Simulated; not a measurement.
# Simulated STM of Cr monolayer on Ni(100), started antiferromagnetic, part 5 of 5

Aim: Tersoff-Hamann images and vacuum spectra of Cr monolayer on Ni(100), started antiferromagnetic.

Plane-wave DFT, PBE, built-in PAW (the session's first sound run).

So far, work function, upper face (eV): step 2 (relaxing the slab, PBE) 4.91; step 3 (band densities for the images, PBE) 4.93; step 4 (another functional: hamiltonian.xc = "r2scan") 4.86; step 5 (another functional: hamiltonian.xc = "lda") 5.24.

## 7. The same run with other settings

Level of this step: plane-wave DFT, PBE, built-in PAW; Tersoff-Hamann images.

Another changed input: it repeats the earlier run that gave the images with scf.eigensolver.kind to davidson, scf.occupations.method from fermi_dirac to cold and scf.occupations.width from 0.05 to 0.3; its output block differs too.

input.yaml reads:

```yaml
crystal:
  lattice:
    - [3.52, 0.0, 0.0]
    - [0.0, 3.52, 0.0]
    - [0.0, 0.0, 24.04]
  atoms:
    - { symbol: Ni, position: [0.0, 0.0, 0.353577371], spin: 0.7 }
    - { symbol: Ni, position: [0.5, 0.5, 0.353577371], spin: 0.7 }
    - { symbol: Ni, position: [0.0, 0.5, 0.4267886855], spin: 0.7 }
    - { symbol: Ni, position: [0.5, 0.0, 0.4267886855], spin: 0.7 }
    - { symbol: Ni, position: [0.0, 0.0, 0.499846833], spin: 0.7 }
    - { symbol: Ni, position: [0.5, 0.5, 0.5002163876], spin: 0.7 }
    - { symbol: Ni, position: [0.0, 0.5, 0.573732524], spin: 0.7 }
    - { symbol: Ni, position: [0.5, 0.0, 0.573732524], spin: 0.7 }
    - { symbol: Cr, position: [0.0, 0.0, 0.6508383904], spin: 3.0 }
    - { symbol: Cr, position: [0.5, 0.5, 0.6510813082], spin: -3.0 }
magnetization:
  spin_polarized: true
kpoints:
  mp_grid: { grid: [18, 18, 1] }
hamiltonian:
  xc: pbe
scf:
  occupations: { method: cold, width: 0.3 }
  convergence: { dr2_threshold: 1.0e-09 }
  n_extra_bands: 22
  eigensolver: { kind: davidson }
efield:
  axis: 3
  dipole_correction: true
  ramp_position: 0.97
  ramp_width: 0.06
output:
  band_densities: [{ e_range: [-0.7, 0] }, { e_range: [0, 0.7] }]
  write_potential: true
  write_density: true
  volumetric_format: npy
```

On the command line:

```
$ dft run input.yaml --threads 4 --pin off --max-ram 12288MiB --backend cpu --events-out ev --progress --plain --runs-dir out
```

Numbers of over 12 decimals in the logs are rounded to 6 here.

What it wrote:

```text
[...]
Crystal: 10 atoms, lattice volume = 297.865 Å³
Basis set: ecut = 420 eV, 5829 PW (Γ)
Bands: 108, of which v1, the nominal top of the filled ones, is band 86 counted from 1 (85 counted from 0)
Symmetry: 8 space group operations
k-points: 55 of 324
[...]
Starting moments: Σ|m| = 11.6 μB on 10 of 10 sites
[...]
SCF iter  12: F=—  HF=-53469.008016 eV  |F-HF|=—  |Δ(HF+E_count)|=         —  Δρ=5.95e-3 (↑4.80e-3 ↓5.95e-3)  dr2=8.78e-2  dr2_m=7.31e-2  M=4.989 μB ∫|m|=11.019 μB  β_m=0.60  ethr=4.52e-8  p=-0.002 e·Å  D=-1.00e-3 V/Å  ΔV_dip=0.02 eV  dr2_dipole=2.57e-2  V_vac-E_F(+/−)=4.93/4.91 eV  ⟨swp⟩=3.2  Hψ=25201  notcnv=0
[...]
iteration 12: the input's own smearing fills from here on; a Gaussian of 0.3 eV has filled iterations ahead of it
SCF iter  13: F=—  HF=-53469.015552 eV  |F-HF|=—  |Δ(HF+E_count)|=   7.54e-3  S|Δr|=    0.00e0  Δρ=4.04e-3 (↑2.96e-3 ↓4.04e-3)  dr2=1.02e-1  dr2_m=2.85e-2  M=5.068 μB ∫|m|=11.137 μB  β_m=0.80  ethr=4.52e-8  p=-0.004 e·Å  D=-2.69e-3 V/Å  ΔV_dip=0.06 eV  dr2_dipole=2.85e-2  V_vac-E_F(+/−)=4.95/4.89 eV  ⟨swp⟩=5.0  Hψ=40523  notcnv=0
[...]
SCF iter  40: F=-53469.019974 eV  HF=-53469.019974 eV  |F-HF|=2.91e-11  |Δ(HF+E_count)|=  1.09e-10  S|Δr|=    0.00e0  Δρ=2.12e-7 (↑2.03e-7 ↓2.12e-7)  dr2=4.05e-10  dr2_m=1.61e-11  M=5.157 μB ∫|m|=11.270 μB  ethr=4.41e-12 (applied; sched 1.00e-12)  p=-0.006 e·Å  D=-3.76e-3 V/Å  ΔV_dip=0.09 eV  dr2_dipole=1.59e-11  V_vac-E_F(+/−)=4.98/4.89 eV  ⟨swp⟩=2.0  Hψ=21731  notcnv=0
SCF 1 converged in 40 iterations: F = -53469.019974 eV  dr2 = 4.05e-10
[...]
the search or the solves at the SCF's close seem to have found levels that the self-consistency loop had missed (the run counts 2). By its estimate they hold under 1e-12 electrons; where the run keeps them, the occupations were computed again with them
[...]
SCF converged after 40 iterations
Magnetization: 5.1568 μB (88.5784 up, 83.4216 down)
Absolute magnetization: 11.2754 μB (∫|ρ↑−ρ↓|, with the PAW one-centre terms)
[...]
Per-site moments (μB) at R_I (Å): [(0.835689, 1.026719), (0.794481, 1.026719), (0.752528, 1.025646), (0.752528, 1.025646), (0.673168, 1.025646), (0.680017, 1.026726), (0.447994, 1.026719), (0.447994, 1.026719), (2.524644, 1.026722), (-2.470580, 1.026722)]
Free energy (F): -53469.019974 eV
[...]
Internal energy: -53469.176062 eV  (E = F + TS)
E sigma→0 (E₀):  -53469.072004 eV
Entropy (-TS):   0.156088 eV (15.609 meV/atom)
Fermi energy:    3.813784 eV
Dipole field:    D = -0.003768 V/Å  (p = -0.006202 e·Å, saw-weighted, corrected)
Work function:   Φ+ = 4.9823 eV   Φ− = 4.8917 eV
[...]
--- Band table (eV; the first three rows and the last of 110) ---
  k-point 0 ↑: bands = [... 82 lower, 3.2951, 3.3209, 3.3562, 3.5397, 3.5777, 3.5800, 3.5800, 4.0749, ... 18 higher]
  k-point 1 ↑: bands = [... 82 lower, 3.2528, 3.3125, 3.3200, 3.4827, 3.5343, 3.5407, 3.6351, 4.1277, ... 18 higher]
  k-point 2 ↑: bands = [... 82 lower, 3.2480, 3.2568, 3.2934, 3.3973, 3.4431, 3.4648, 3.6843, 4.2339, ... 18 higher]
  k-point 54 ↓: bands = [... 82 lower, 3.9868, 3.9868, 4.0481, 4.0937, 4.1765, 4.1765, 4.3052, 5.1166, ... 18 higher]
--- Band densities, each state counted as filled ---
  window                                       electrons  max residual (eV)  cut levels
  e_range: [-0.7, 0]                 5.944444 + 9.182099             7.4e-6           0
  e_range: [0, 0.7]                  1.432099 + 5.947531             4.5e-4           0
```

Elapsed: 9.9 min, on 4 threads of Arm Neoverse V1, shared host; peak memory 3.1 GiB; 39 min of CPU time.

| quantity | this run | earlier run | difference |
| --- | --- | --- | --- |
| work function, upper face (eV) | 4.982 | 4.931 | 0.052 |
| work function, lower face (eV) | 4.892 | 4.907 | -0.016 |
| dipole along the normal (e·Å) | -0.006202 | -0.001577 | -0.0046 |
| total moment (μB) | 5.157 | 4.912 | 0.25 |
| decay constant at -0.7 V (Å⁻¹) | 1.193 | 1.187 | 0.0055 |
| corrugation at -0.7 V, setpoint from 3 Å (Å) | 0.01956 | 0.02088 | -0.0013 |
| corrugation at -0.7 V, setpoint from 3 Å, polarised tip (Å) | 0.1061 | 0.1066 | -5.4e-4 |
| decay constant at +0.7 V (Å⁻¹) | 1.118 | 1.115 | 0.0036 |
| corrugation at +0.7 V, setpoint from 3 Å (Å) | 0.03874 | 0.04228 | -0.0035 |

What moves beyond 0.01 in its unit (for the dipole 0.5 % and 5e-5 e·Å, for corrugations under 0.1 Å a tenth of their size): dipole along the normal (-0.00463 e·Å), total moment (+0.245 μB), work function, upper face (+0.0518 eV) and work function, lower face (-0.0157 eV).

The change shows in the results, which are not taken further.

## 8. Results

```
work function                                                       : 4.93 eV
filled states, sample bias -0.2 V, setpoint the mean density at 3 Å : corrugation 0.055 Å, highest over Cr
filled states, sample bias -0.2 V, setpoint the mean density at 5 Å : corrugation 0.025 Å, highest over Cr
filled states, sample bias -0.7 V, setpoint the mean density at 3 Å : corrugation 0.021 Å, highest over Cr
filled states, sample bias -0.7 V, setpoint the mean density at 5 Å : corrugation 0.0044 Å, too flat to name a site
filled states, sample bias -1.5 V, setpoint the mean density at 3 Å : corrugation 0.016 Å, highest over Ni
filled states, sample bias -1.5 V, setpoint the mean density at 5 Å : corrugation 0.0060 Å, too flat to name a site
empty states, sample bias +0.2 V, setpoint the mean density at 3 Å  : corrugation 0.028 Å, highest 0.7 Å off the nearest upper atom (Cr)
empty states, sample bias +0.2 V, setpoint the mean density at 5 Å  : corrugation 0.010 Å, highest over Cr
empty states, sample bias +0.7 V, setpoint the mean density at 3 Å  : corrugation 0.042 Å, highest over Cr
empty states, sample bias +0.7 V, setpoint the mean density at 5 Å  : corrugation 0.0029 Å, too flat to name a site
empty states, sample bias +1.5 V, setpoint the mean density at 3 Å  : corrugation 0.090 Å, highest over Cr
empty states, sample bias +1.5 V, setpoint the mean density at 5 Å  : corrugation 0.014 Å, highest over Cr
```

What this shows: The bright spots lie over Cr or, by bias and height, over Ni in the filled states and over a point to the side of Cr or, by bias and height, over Cr in the empty states, with corrugations from 0.0029 to 0.090 Å. Between 3 and 5 Å the density falls as exp(−2κz) with κ from 1.11 to 1.21 Å⁻¹, so the current drops by a factor of 9.3 to 11 per ångström. A spin-polarised tip changes the corrugation; over all biases run the largest change is from 0.042 to 0.18 Å. The Tersoff-Hamann model takes an s-wave tip and leaves out forces between tip and sample. The in-plane cell was held at the value typed in, not relaxed. The magnetic order is the one reached from the typed start; other orders were not compared.

[Logs are printed without paths, hosts, clocks, repeated set-up lines and the standing remarks that a program may print on its own settings, such as how far it seeks lower states.]

[Hosts, paths, dates, database ids (printed as entryN), source tags and the programs' standing remarks are cut or masked in the printed files.]
